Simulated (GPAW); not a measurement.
GeCl2 (2H monolayer), treated twice.

The cell holds 3 atoms: 1 Ge and 2 Cl. Cell: a = 3.778 Å, b = 3.778 Å, c = 13.800 Å, α = 90.0°, β = 90.0°, γ = 120.0°. Vacuum lies along c.

```
Ge Cl
1.0
     3.77755    0.00000    0.00000
    -1.88878    3.27146    0.00000
     0.00000    0.00000   13.80000
Ge Cl
1 2
Direct
  0.33333 0.66667 0.50000
  0.66667 0.33333 0.61877
  0.66667 0.33333 0.38123
```

The structure was relaxed with PBE. The runs that relaxed it are not among those shown.

The first (GPAW, one-shot HSE06 on PBE, PAW, 9×9×1 mesh, static) moved the gap on the mesh from 3.02 eV to 3.94 eV.

Q: What gap does the second give (GPAW, one-shot Hartree-Fock on PBE, PAW, 9×9×1 mesh, static)?

9.69 eV, that is +5.75 eV from the first. Without screening, exchange opens the gap far too much.

Measured cost of this study's runs, whether or not they are used above (GPAW, GeCl2, 3 atoms, k-mesh 9×9×1, cutoff 450 eV), all on 8 MPI ranks of Intel Xeon Platinum 8375C at 2.90GHz (Ice Lake), shared host:

| run | level | wall time |
| --- | --- | --- |
| SCF | PBE | 11 s |
| hybrid levels | HSE06 on PBE | 8.7 s |
| hybrid levels | Hartree-Fock on PBE | 10 s |

Each time is that of one step. Some steps read the files of earlier runs, which need not all be listed here.

[Paths, hosts, dates, memory and timing lines, banners, echoed tables and standing remarks are left out of the program output.]

[Logs are printed without paths, hosts, clocks, repeated set-up lines and the standing remarks that a program may print on its own settings, such as how far it seeks lower states.]

[Runs of the session that timed out or met a known fault of the program may be left out.]

[Hosts, paths, dates, database ids (printed as entryN), source tags and the programs' standing remarks are cut or masked in the printed files.]
